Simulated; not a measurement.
# Simulated STM of Co monolayer on Ir(100), started antiferromagnetic, part 2 of 3

Wanted: filled- and empty-state images of Co monolayer on Ir(100), started antiferromagnetic.

Plane-wave DFT, PBE, built-in PAW (the session's first sound run).

So far. Step 2 (Relaxation): The work function of the upper face is 4.57 eV.

In doubt: warnings of the run leave room for a lower electronic state, so energies may not be the lowest and differences between runs may mislead.

## Step 3: Images and spectra

This step: plane-wave DFT, PBE, built-in PAW; Tersoff-Hamann images.

In the Tersoff-Hamann model the current follows the density of the states between the Fermi level and the bias, at the tip's place. That density is a faint tail, so the mesh is dense, empty bands are added and converged tightly, and narrow windows give the spectrum.

Contents of input.yaml:

```yaml
crystal:
  lattice:
    - [3.84, 0.0, 0.0]
    - [0.0, 3.84, 0.0]
    - [0.0, 0.0, 24.5574468085]
  atoms:
    - { symbol: Ir, position: [0.0, 0.0, 0.3461271877] }
    - { symbol: Ir, position: [0.5, 0.5, 0.3461271877] }
    - { symbol: Ir, position: [0.0, 0.5, 0.4243112112] }
    - { symbol: Ir, position: [0.5, 0.0, 0.4243112112] }
    - { symbol: Ir, position: [0.0, 0.0, 0.5034613106] }
    - { symbol: Ir, position: [0.5, 0.5, 0.5034613112] }
    - { symbol: Ir, position: [0.0, 0.5, 0.5842442738] }
    - { symbol: Ir, position: [0.5, 0.0, 0.5842442738] }
    - { symbol: Co, position: [0.0, 0.0, 0.6503502399], spin: 3.0 }
    - { symbol: Co, position: [0.5, 0.5, 0.6503502412], spin: -3.0 }
magnetization:
  spin_polarized: true
kpoints:
  mp_grid: { grid: [16, 16, 1] }
hamiltonian:
  xc: pbe
scf:
  occupations: { method: fermi_dirac, width: 0.05 }
  convergence: { dr2_threshold: 1.0e-09 }
  n_extra_bands: 22
efield:
  axis: 3
  dipole_correction: true
  ramp_position: 0.97
  ramp_width: 0.06
output:
  band_densities:
    - { e_range: [-0.05, 0] }
    - { e_range: [-0.4, 0] }
    - { e_range: [-1.2, 0] }
    - { e_range: [0, 0.05] }
    - { e_range: [0, 0.4] }
    - { e_range: [0, 1.2] }
    - { e_range: [-2.0, -1.8] }
    - { e_range: [-1.8, -1.6] }
    - { e_range: [-1.6, -1.4] }
    - { e_range: [-1.4, -1.2] }
    - { e_range: [-1.2, -1.0] }
    - { e_range: [-1.0, -0.8] }
    - { e_range: [-0.8, -0.6] }
    - { e_range: [-0.6, -0.4] }
    - { e_range: [-0.4, -0.2] }
    - { e_range: [-0.2, 0.0] }
    - { e_range: [0.0, 0.2] }
    - { e_range: [0.2, 0.4] }
    - { e_range: [0.4, 0.6] }
    - { e_range: [0.6, 0.8] }
    - { e_range: [0.8, 1.0] }
    - { e_range: [1.0, 1.2] }
    - { e_range: [1.2, 1.4] }
    - { e_range: [1.4, 1.6] }
    - { e_range: [1.6, 1.8] }
    - { e_range: [1.8, 2.0] }
  band_residual_tolerance: 0.0001
  dos: { projected: true, e_range: [-5, 4] }
  write_potential: true
  write_density: true
  volumetric_format: npy
```

Launch:

```
> dft run input.yaml --threads 4 --pin off --max-ram 6144MiB --backend cpu --events-out ev --progress --plain --runs-dir out
```

Numbers of over 12 decimals in the logs are rounded to 6 here.

Output:

```text
[...]
Crystal: 10 atoms, lattice volume = 362.114 Å³
Basis set: ecut = 420 eV, 7099 PW (Γ)
Bands: 107, of which v1, the nominal top of the filled ones, is band 85 counted from 1 (84 counted from 0)
Symmetry: 8 space group operations
k-points: 45 of 256
[...]
Starting moments: Σ|m| = 6 μB on 2 of 10 sites
[...]
SCF iter   1: F=—  HF=-105729.844797 eV  |F-HF|=—  |Δ(HF+E_count)|=         —  Δρ=2.75e-2 (↑2.75e-2 ↓2.75e-2)  dr2=8.25e0  dr2_m=1.69e0  M=-0.000 μB ∫|m|=4.729 μB  β_m=0.30  ethr=3.10e-3  p=0.000 e·Å  D=8.42e-7 V/Å  ΔV_dip=-0.00 eV  dr2_dipole=6.14e-1  V_vac-E_F(+/−)=6.61/6.61 eV  ⟨swp⟩=7.8  Hψ=42623  notcnv=0  defer=238
[...]
SCF iter  21: F=-105729.402776 eV  HF=-105729.402776 eV  |F-HF|=7.28e-11  |Δ(HF+E_count)|=  2.91e-10  Δρ=2.98e-7 (↑2.98e-7 ↓2.55e-7)  dr2=7.26e-10  dr2_m=1.26e-10  M=-0.000 μB ∫|m|=3.219 μB  ethr=1.00e-12  p=0.074 e·Å  D=3.70e-2 V/Å  ΔV_dip=-0.91 eV  dr2_dipole=2.79e-11  V_vac-E_F(+/−)=4.64/5.55 eV  ⟨swp⟩=16.3  Hψ=42790  notcnv=0
SCF 1 converged in 21 iterations: F = -105729.402776 eV  dr2 = 7.26e-10
[...]
SCF converged after 21 iterations
Magnetization: -0.0001 μB (84.9999 up, 85.0001 down)
Absolute magnetization: 3.2249 μB (∫|ρ↑−ρ↓|, with the PAW one-centre terms)
[...]
Per-site moments (μB) at R_I (Å): [(0.015630, 1.120057), (-0.015627, 1.120057), (1.8377480883828112e-6, 1.120057), (1.8377480884131744e-6, 1.120057), (-0.061175, 1.120057), (0.061173, 1.120057), (-1.5662831979791846e-5, 1.037157), (-1.5662831979682725e-5, 1.037157), (1.363702, 1.037157), (-1.363810, 1.037157)]
Free energy (F): -105729.402776 eV
[...]
Internal energy: -105729.284601 eV  (E = F + TS)
E sigma→0 (E₀):  -105729.343688 eV
Entropy (-TS):   -0.118175 eV (-11.818 meV/atom)
Fermi energy:    6.008997 eV
Dipole field:    D = 0.037016 V/Å  (p = 0.074076 e·Å, saw-weighted, corrected)
Work function:   Φ+ = 4.6390 eV   Φ− = 5.5480 eV
[...]
--- Band table (eV; the first three rows and the last of 90) ---
  k-point 0 ↑: bands = [... 81 lower, 6.1777, 6.3871, 6.3871, 6.5019, 6.5247, 6.7033, 6.7754, 6.9894, ... 18 higher]
  k-point 1 ↑: bands = [... 81 lower, 6.1622, 6.1656, 6.4036, 6.4767, 6.5263, 6.6050, 6.7044, 6.9588, ... 18 higher]
  k-point 2 ↑: bands = [... 81 lower, 6.1044, 6.1458, 6.2999, 6.3571, 6.4607, 6.4731, 6.6171, 6.7528, ... 18 higher]
  k-point 44 ↓: bands = [... 81 lower, 6.1219, 6.1306, 6.1306, 6.1560, 6.1860, 6.2342, 6.2342, 6.6391, ... 18 higher]
--- Band densities, each state counted as filled ---
  window                                       electrons  max residual (eV)  cut levels
  e_range: [-0.05, 0]                0.414062 + 0.414062             4.4e-6           0
  e_range: [-0.4, 0]                 2.890625 + 2.890625             4.4e-6           0
  e_range: [-1.2, 0]                 8.554688 + 8.554688             4.4e-6           0
  e_range: [0, 0.05]                 0.277344 + 0.277344             4.7e-6           0
  e_range: [0, 0.4]                  3.113281 + 3.113281             9.2e-6           0
  e_range: [0, 1.2]                  8.195312 + 8.195312             3.9e-5           0
  e_range: [-2, -1.8]                1.265625 + 1.265625             2.1e-6           0
  e_range: [-1.8, -1.6]              1.769531 + 1.769531             2.1e-6           0
  e_range: [-1.6, -1.4]              1.640625 + 1.640625             2.5e-6           0
  e_range: [-1.4, -1.2]              1.496094 + 1.496094             2.5e-6           0
  e_range: [-1.2, -1]                1.425781 + 1.425781             2.0e-6           0
  e_range: [-1, -0.8]                1.347656 + 1.347656             2.3e-6           0
  e_range: [-0.8, -0.6]              1.292969 + 1.292969             1.5e-6           0
  e_range: [-0.6, -0.4]              1.597656 + 1.597656             2.8e-6           0
  e_range: [-0.4, -0.2]              1.382812 + 1.382812             2.8e-6           0
  e_range: [-0.2, 0]                 1.507812 + 1.507812             4.4e-6           0
  e_range: [0, 0.2]                  1.378906 + 1.378906             7.7e-6           0
  e_range: [0.2, 0.4]                1.734375 + 1.734375             9.2e-6           0
  e_range: [0.4, 0.6]                1.312500 + 1.312500             3.9e-5           0
  e_range: [0.6, 0.8]                1.332031 + 1.332031             3.4e-5           0
  e_range: [0.8, 1]                  1.484375 + 1.484375             3.5e-5           0
  e_range: [1, 1.2]                  0.953125 + 0.953125             2.9e-5           0
  e_range: [1.2, 1.4]                0.507812 + 0.507812             2.1e-5           0
  e_range: [1.4, 1.6]                0.269531 + 0.269531             1.4e-5           0
  e_range: [1.6, 1.8]                0.523438 + 0.523438             3.4e-5           0
  e_range: [1.8, 2]                  0.191406 + 0.191406             1.3e-5           0
```

Run time: 2.1 min. Hardware: 4 threads of Intel Xeon Platinum 8488C (Sapphire Rapids), shared host; peak memory 3.7 GiB; 8.3 min of CPU time.

Numbers from this step:

```yaml
energy_at_zero_smearing: -105729.3437 eV
work_function_upper_face: 4.639 eV
work_function_lower_face: 5.548 eV
dipole_along_the_normal: 0.07408 e·Å
decay_constant_at_minus_0p05_v: 1.131 Å⁻¹
decay_constant_at_minus_0p4_v: 1.163 Å⁻¹
decay_constant_at_minus_1p2_v: 1.189 Å⁻¹
decay_constant_at_plus_0p05_v: 1.250 Å⁻¹
decay_constant_at_plus_0p4_v: 1.116 Å⁻¹
decay_constant_at_plus_1p2_v: 1.068 Å⁻¹
step_between_the_vacuum_levels: -0.9090 eV
```

Tip height over the top atom over a1 and a2. Constant current at the density 4.753e-07 e/Å^3, sample bias -0.05 V.

Values in Å, 12 rows by 16 columns, each cell a mean:
```
5.011 5.010 5.007 5.003 5.000 4.995 4.992 4.990 4.989 4.990 4.993 4.997 5.001 5.005 5.008 5.010
5.007 5.007 5.005 5.002 5.000 4.996 4.994 4.993 4.993 4.993 4.995 4.998 5.001 5.004 5.006 5.007
5.002 5.002 5.001 5.001 5.000 4.999 4.998 4.998 4.998 4.998 4.999 4.999 5.000 5.001 5.002 5.002
4.996 4.996 4.997 4.998 5.000 5.002 5.003 5.004 5.004 5.004 5.002 5.001 5.000 4.998 4.997 4.996
4.991 4.992 4.994 4.997 5.000 5.004 5.006 5.008 5.009 5.008 5.005 5.003 4.999 4.996 4.993 4.991
4.988 4.990 4.992 4.997 5.001 5.005 5.008 5.010 5.011 5.009 5.007 5.003 4.999 4.995 4.991 4.989
4.989 4.990 4.993 4.997 5.001 5.005 5.008 5.010 5.010 5.009 5.006 5.003 4.999 4.995 4.992 4.990
4.993 4.994 4.995 4.998 5.000 5.003 5.005 5.007 5.007 5.006 5.004 5.002 4.999 4.996 4.994 4.993
4.999 4.999 4.999 4.999 5.000 5.000 5.001 5.002 5.002 5.001 5.001 5.000 5.000 4.999 4.999 4.999
5.004 5.004 5.003 5.001 5.000 4.998 4.997 4.996 4.996 4.996 4.997 4.998 5.000 5.002 5.004 5.004
5.009 5.008 5.006 5.003 5.000 4.996 4.993 4.991 4.991 4.992 4.994 4.997 5.001 5.004 5.007 5.009
5.011 5.010 5.008 5.004 5.000 4.995 4.991 4.989 4.988 4.990 4.993 4.997 5.001 5.006 5.009 5.011
```
Columns: a1 from 0 to 0.963; rows upwards: a2 from 0 to 0.963.

Tip height over the top atom over a1 and a2. Constant current at the density 3.555e-04 e/Å^3, sample bias -0.4 V, tip polarisation 0.4 along the up spin.

Values in Å, 12 rows by 16 columns, each cell a mean:
```
3.05 3.05 3.03 3.01 2.99 2.97 2.95 2.94 2.93 2.94 2.96 2.98 3.00 3.02 3.04 3.05
3.04 3.03 3.02 3.01 2.99 2.98 2.97 2.96 2.96 2.96 2.97 2.98 3.00 3.01 3.03 3.03
3.01 3.00 3.00 3.00 2.99 2.99 2.99 2.99 2.99 2.99 2.99 2.99 3.00 3.00 3.00 3.01
2.97 2.98 2.98 2.99 3.00 3.01 3.02 3.03 3.03 3.02 3.02 3.01 2.99 2.98 2.98 2.97
2.94 2.95 2.96 2.98 3.00 3.03 3.04 3.05 3.06 3.05 3.04 3.02 3.00 2.97 2.96 2.94
2.93 2.94 2.95 2.98 3.01 3.03 3.05 3.07 3.07 3.06 3.05 3.02 3.00 2.97 2.95 2.93
2.93 2.94 2.96 2.98 3.01 3.03 3.05 3.06 3.06 3.06 3.04 3.02 3.00 2.97 2.95 2.94
2.95 2.96 2.97 2.98 3.00 3.02 3.03 3.04 3.05 3.04 3.03 3.01 3.00 2.98 2.96 2.96
2.99 2.99 2.99 2.99 3.00 3.00 3.01 3.01 3.01 3.01 3.01 3.00 2.99 2.99 2.99 2.99
3.02 3.02 3.01 3.00 2.99 2.99 2.98 2.98 2.97 2.98 2.98 2.99 3.00 3.01 3.01 3.02
3.04 3.04 3.03 3.01 2.99 2.97 2.96 2.95 2.94 2.95 2.96 2.98 3.00 3.02 3.03 3.04
3.06 3.05 3.04 3.02 2.99 2.97 2.94 2.93 2.93 2.94 2.95 2.98 3.00 3.03 3.04 3.05
```
Columns: a1 from 0 to 0.963; rows upwards: a2 from 0 to 0.963.

Tip height over the top atom over a1 and a2. Constant current at the density 3.405e-06 e/Å^3, sample bias -0.4 V.

Ten even steps from '_' (4.991 Å) to '@' (5.009 Å):
```
@@@@@@%%####**++--::....________....::--++**####%%@@@@
@@@@%%%%##****++--::::....____....::::--++****##%%%%@@
%%%%%%####**++++----::............::----++++**####%%%%
########****++++==--::::::::::::::::--==++++****######
####******++++++==--------------------==++++++******##
******++++++++++==========----==========++++++++++****
++++++++++++++++++++++++++++++++++++++++++++++++++++++
--------======++++++****************++++++======------
::::::------==++++******########******++++==------::::
....::::::--==++****######%%%%######****++==--::::::..
........::--==++****##%%%%%%%%%%%%##****++==--::......
____....::--==++**####%%%%%%%%%%%%####**++==--::....__
______..::----++**##%%%%%%@@@@%%%%%%##**++----::..____
______..::----++**##%%%%%%@@@@%%%%%%##**++----::..____
____....::--==++**####%%%%%%%%%%%%####**++==--::....__
........::--==++****##%%%%%%%%%%%%##****++==--::......
....::::::--==++****######%%%%######****++==--::::::..
::::::------==++++******########******++++==------::::
--------======++++++****************++++++======------
++++++++++++++++++++++++++++++++++++++++++++++++++++++
******++++++++++==========----==========++++++++++****
####******++++++==--------------------==++++++******##
########****++++==--::::::::::::::::--==++++****######
%%%%%%####**++++----::............::----++++**####%%%%
@@@@%%%%##****++--::::....____....::::--++****##%%%%@@
@@@@@@%%####**++--::....________....::--++**####%%@@@@
@@@@@@%%####**++--::....________....::--++**####%%@@@@
```
Columns: a1 from 0 to 0.963; rows upwards: a2 from 0 to 0.963.

Tip height over the top atom over a1 and a2. Constant current at the density 3.405e-06 e/Å^3, sample bias -0.4 V, tip polarisation 0.4 along the up spin.

Values in Å, 12 rows by 16 columns, each cell a mean:
```
5.011 5.010 5.008 5.005 5.001 4.998 4.994 4.992 4.992 4.993 4.996 4.999 5.002 5.006 5.009 5.011
5.008 5.007 5.006 5.003 5.001 4.998 4.996 4.994 4.994 4.995 4.997 4.999 5.002 5.004 5.006 5.008
5.003 5.003 5.002 5.001 5.000 4.999 4.998 4.997 4.997 4.998 4.998 4.999 5.000 5.002 5.003 5.003
4.998 4.998 4.999 4.999 4.999 5.000 5.000 5.000 5.001 5.000 5.000 5.000 4.999 4.999 4.998 4.998
4.994 4.994 4.995 4.997 4.999 5.001 5.002 5.003 5.004 5.003 5.002 5.000 4.998 4.996 4.995 4.994
4.991 4.992 4.994 4.996 4.999 5.001 5.003 5.004 5.005 5.004 5.003 5.000 4.998 4.995 4.993 4.992
4.992 4.993 4.994 4.997 4.999 5.001 5.003 5.004 5.004 5.003 5.002 5.000 4.998 4.996 4.994 4.993
4.996 4.996 4.997 4.998 4.999 5.000 5.002 5.002 5.003 5.002 5.001 5.000 4.999 4.997 4.996 4.996
5.000 5.000 5.000 5.000 5.000 4.999 4.999 4.999 4.999 4.999 4.999 4.999 5.000 5.000 5.000 5.000
5.006 5.005 5.004 5.002 5.000 4.998 4.997 4.996 4.996 4.996 4.997 4.999 5.001 5.003 5.004 5.005
5.010 5.009 5.007 5.004 5.001 4.998 4.995 4.993 4.993 4.994 4.996 4.999 5.002 5.005 5.008 5.009
5.011 5.011 5.008 5.005 5.001 4.998 4.994 4.992 4.991 4.993 4.996 4.999 5.003 5.007 5.009 5.011
```
Columns: a1 from 0 to 0.963; rows upwards: a2 from 0 to 0.963.

Density over a1 and a2. Constant height 5 Å over the top atom, sample bias +0.4 V.

Ten even steps from '0' (2.45 × 1e-6 e/Å³) to '9' (2.52 × 1e-6 e/Å³):
```
999887653211000011235678899
999876653211000011235667899
888876554321111112345567888
887766554332222223345566778
776665554433333333445556667
666555554444444444445555566
555555555555555555555555555
333444455556666665555444433
222334455666777766655443322
111233455677888877655433211
011123456678888887665432111
000123456788899888765432100
000123456788999988765432100
000123456788999988765432100
000123456788899888765432100
011123456678888887665432111
111233455677888877655433211
222334455666777766655443322
333444455556666665555444433
555555555555555555555555555
666555554444444444445555566
776665554433333333445556667
887766554332222223345566778
888876554321111112345567888
999876653211000011235667899
999887653211000011235678899
999887653210000001235678899
```
Columns: a1 from 0 to 0.963; rows upwards: a2 from 0 to 0.963.

Local density of states 4 A over the top atom against energy, zero at the Fermi level; values in e/(Å³ eV):

| energy (eV) | mean over the cell | over the first top atom | over the second top atom | over Co (atom 9) | over Ir (atom 7) |
| --- | --- | --- | --- | --- | --- |
| -1.90 | 3.2e-6 | 3.2e-6 | 3.2e-6 | 3.2e-6 | 3.1e-6 |
| -1.70 | 8.1e-6 | 7.8e-6 | 7.8e-6 | 7.8e-6 | 8.3e-6 |
| -1.50 | 2.2e-5 | 2.2e-5 | 2.2e-5 | 2.2e-5 | 2.2e-5 |
| -1.30 | 2.3e-5 | 2.3e-5 | 2.3e-5 | 2.3e-5 | 2.4e-5 |
| -1.10 | 1.3e-5 | 1.2e-5 | 1.2e-5 | 1.2e-5 | 1.3e-5 |
| -0.90 | 2.1e-5 | 2.1e-5 | 2.1e-5 | 2.1e-5 | 2.0e-5 |
| -0.70 | 1.7e-5 | 1.6e-5 | 1.6e-5 | 1.6e-5 | 1.7e-5 |
| -0.50 | 3.6e-5 | 3.8e-5 | 3.7e-5 | 3.8e-5 | 3.5e-5 |
| -0.30 | 6.9e-5 | 7.2e-5 | 7.2e-5 | 7.2e-5 | 6.5e-5 |
| -0.10 | 1.1e-4 | 1.2e-4 | 1.2e-4 | 1.2e-4 | 1.0e-4 |
| -0.03 | 9.4e-5 | 1.0e-4 | 1.0e-4 | 1.0e-4 | 8.7e-5 |
| 0.03 | 1.8e-5 | 2.0e-5 | 2.0e-5 | 2.0e-5 | 1.6e-5 |
| 0.10 | 4.7e-5 | 5.0e-5 | 4.9e-5 | 5.0e-5 | 4.4e-5 |
| 0.30 | 7.2e-5 | 7.4e-5 | 7.4e-5 | 7.4e-5 | 7.0e-5 |
| 0.50 | 2.9e-5 | 2.9e-5 | 2.9e-5 | 2.9e-5 | 2.8e-5 |
| 0.70 | 3.9e-5 | 3.9e-5 | 3.9e-5 | 3.9e-5 | 3.8e-5 |
| 0.90 | 9.4e-5 | 9.6e-5 | 9.6e-5 | 9.6e-5 | 9.2e-5 |
| 1.10 | 1.8e-5 | 1.9e-5 | 1.9e-5 | 1.9e-5 | 1.8e-5 |
| 1.30 | 1.6e-4 | 1.6e-4 | 1.6e-4 | 1.6e-4 | 1.6e-4 |
| 1.50 | 8.7e-5 | 8.9e-5 | 8.8e-5 | 8.9e-5 | 8.5e-5 |
| 1.70 | 3.7e-4 | 3.7e-4 | 3.7e-4 | 3.7e-4 | 3.6e-4 |
| 1.90 | 7.7e-5 | 7.9e-5 | 7.9e-5 | 7.9e-5 | 7.5e-5 |

The spin polarisation of the vacuum states at 4 A by energy, zero at the Fermi level:

| energy (eV) | mean over the cell | over the first top atom | over the second top atom | over Co (atom 9) | over Ir (atom 7) |
| --- | --- | --- | --- | --- | --- |
| -1.90 | -1.2e-5 | 0.183 | -0.183 | 0.183 | 7.6e-4 |
| -1.70 | -8.3e-5 | 0.0859 | -0.0860 | 0.0859 | 4.0e-4 |
| -1.50 | -1.5e-4 | 0.157 | -0.156 | 0.157 | 5.6e-4 |
| -1.30 | 2.1e-4 | 0.190 | -0.189 | 0.190 | 9.8e-4 |
| -1.10 | 1.8e-4 | 0.0900 | -0.0894 | 0.0900 | 6.5e-4 |
| -0.90 | 2.1e-4 | 0.0625 | -0.0621 | 0.0625 | 6.2e-4 |
| -0.70 | 5.1e-5 | 0.118 | -0.118 | 0.118 | 6.2e-4 |
| -0.50 | 1.1e-4 | 0.414 | -0.412 | 0.414 | 0.00170 |
| -0.30 | 6.1e-5 | 0.256 | -0.255 | 0.256 | 0.00117 |
| -0.10 | -7.2e-5 | -0.144 | 0.142 | -0.144 | -3.3e-4 |
| -0.03 | -6.1e-5 | -0.250 | 0.248 | -0.250 | -7.1e-4 |
| 0.03 | 8.8e-5 | 0.136 | -0.136 | 0.136 | 8.8e-4 |
| 0.10 | 2.5e-5 | -0.0813 | 0.0804 | -0.0813 | -2.4e-5 |
| 0.30 | -8.8e-6 | 0.0234 | -0.0237 | 0.0234 | 2.9e-4 |
| 0.50 | -4.7e-5 | -0.0359 | 0.0352 | -0.0359 | 4.2e-5 |
| 0.70 | 2.1e-6 | 0.0486 | -0.0487 | 0.0486 | 3.8e-4 |
| 0.90 | 1.8e-5 | 0.0335 | -0.0337 | 0.0335 | 3.6e-4 |
| 1.10 | 4.9e-5 | 0.125 | -0.125 | 0.125 | 6.7e-4 |
| 1.30 | -7.6e-6 | -0.0150 | 0.0145 | -0.0150 | 1.8e-4 |
| 1.50 | -1.5e-5 | -0.0256 | 0.0250 | -0.0256 | 1.4e-4 |
| 1.70 | 5.8e-6 | 0.0240 | -0.0243 | 0.0240 | 3.2e-4 |
| 1.90 | -4.0e-5 | -0.0799 | 0.0789 | -0.0799 | -6.7e-5 |

States from -0.4 to 0 eV. Planar mean of the window's density against height over the top atom:

| height over the top atom (Å) | planar mean of the window's density (e/Å³) |
| --- | --- |
| 1.50 | 0.00892 |
| 1.75 | 0.00544 |
| 2.00 | 0.00320 |
| 2.25 | 0.00187 |
| 2.50 | 0.00108 |
| 2.75 | 6.2e-4 |
| 3.00 | 3.6e-4 |
| 3.25 | 2.0e-4 |
| 3.50 | 1.1e-4 |
| 3.75 | 6.4e-5 |
| 4.00 | 3.6e-5 |
| 4.25 | 2.0e-5 |
| 4.50 | 1.1e-5 |
| 4.75 | 6.2e-6 |
| 5.00 | 3.4e-6 |
| 5.25 | 1.9e-6 |
| 5.50 | 1.0e-6 |
| 5.75 | 5.7e-7 |
| 6.00 | 3.1e-7 |
| 6.25 | 1.7e-7 |
| 6.50 | 9.5e-8 |
| 6.75 | 5.3e-8 |
| 7.00 | 2.9e-8 |

(Continued in part 3 of 3.)

[Logs are printed without paths, hosts, clocks, repeated set-up lines and the standing remarks that a program may print on its own settings, such as how far it seeks lower states.]

[Hosts, paths, dates, database ids (printed as entryN), source tags and the programs' standing remarks are cut or masked in the printed files.]
